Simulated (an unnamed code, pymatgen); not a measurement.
## In₃SbO₄, a series: strain component yy

Space group I-43m (no. 217), a = 6.8742 Å.

```
site  atom       x       y       z
  2a    Sb       0       0       0
  6b    In       0     1/2       0
  8c     O  0.1608  0.8392  0.1608
```

A made-up structure: cell and coordinates come from a PBE relaxation of a made-up starting structure.

Simulated with pymatgen: kinematic powder X-ray diffraction, neutral independent atoms without anomalous dispersion, Lorentz-polarisation factor of an unpolarised beam without monochromator; isotropic B of 1.05 Å² (Sb), 0.93 Å² (In) and 1.76 Å² (O).

Radiation: Cu Kα1 X-rays, λ = 1.54056 Å; lines of intensity 1 or more. The frame has x along a, y in the ab plane and z along c*. The series: strain component yy, fractional coordinates held.

Lines within 0.002° are merged and each list is scaled to its strongest, cut at its first lines and, in the strained lists, at 1. Unstrained pattern:

```csv
2θ (°),d (Å),I,hkl
18.236,4.8608,1.5,110
25.901,3.4371,100.0,200
31.861,2.8064,2.2,211
36.955,2.4304,90.3,220
45.680,1.9844,29.4,222
53.258,1.7186,11.6,400
60.148,1.5371,37.3,420
66.589,1.4032,24.3,422
```

Strain +0.01: cell a = 6.8742 Å, b = 6.9430 Å, c = 6.8742 Å, α = 90.00°, β = 90.00°, γ = 90.00°; space group I-42m.

```csv
2θ (°),I,hkl
18.145,1.6,110
25.640,51.3,020
25.901,100.0,200
31.646,1.1,121
31.807,2.2,211
36.766,91.7,220
36.955,45.1,202
45.522,44.6,222
52.690,6.0,040
53.258,11.6,400
59.623,19.2,240
60.017,18.8,420
60.148,18.7,402
66.094,12.5,242
66.466,24.5,422
```

Strain +0.03: cell a = 6.8742 Å, b = 7.0805 Å, c = 6.8742 Å, α = 90.00°, β = 90.00°, γ = 90.00°; space group I-42m.

| 2θ (°) | I | hkl |
| --- | --- | --- |
| 17.970 | 1.6 | 110 |
| 25.134 | 54.0 | 020 |
| 25.901 | 100.0 | 200 |
| 31.230 | 1.2 | 121 |
| 31.704 | 2.3 | 211 |
| 36.402 | 94.4 | 220 |
| 36.955 | 45.1 | 202 |
| 45.217 | 45.6 | 222 |
| 51.591 | 6.4 | 040 |
| 53.258 | 11.6 | 400 |
| 58.612 | 20.4 | 240 |
| 59.766 | 19.1 | 420 |
| 60.148 | 18.7 | 402 |
| 65.141 | 13.1 | 242 |
| 66.229 | 24.8 | 422 |

At strain +0.03, 200 at 25.901° splits into 25.134° (020) and 25.901° (200); 220 at 36.955° splits into 36.402° (220) and 36.955° (202); 420 at 60.148° splits into 58.612° (240), 59.766° (420) and 60.148° (402); 222 at 45.680° moves to 45.217°. The symmetry falls from I-43m to I-42m. A line shifts by Δ(2θ) = −2 tan θ Δd/d, more at high angle for equal Δd/d.

Wall times in the study that this comes from, which may hold more runs than are used here (In3SbO4), all on 4 threads of Arm Neoverse V2, shared host:

| program | run | level | atoms | k-mesh | cutoff | runs | wall time |
| --- | --- | --- | --- | --- | --- | --- | --- |
| pymatgen | X-ray powder pattern | – | – | – | – | 2 | 1.2 s each |
| unnamed code | cell relaxation | PBE | 8 | 6×6×6 | 420 eV | 1 | 17 s |

[Logs are printed without paths, hosts, clocks, repeated set-up lines and the standing remarks that a program may print on its own settings, such as how far it seeks lower states.]

[A formula made up here can match a known compound.]
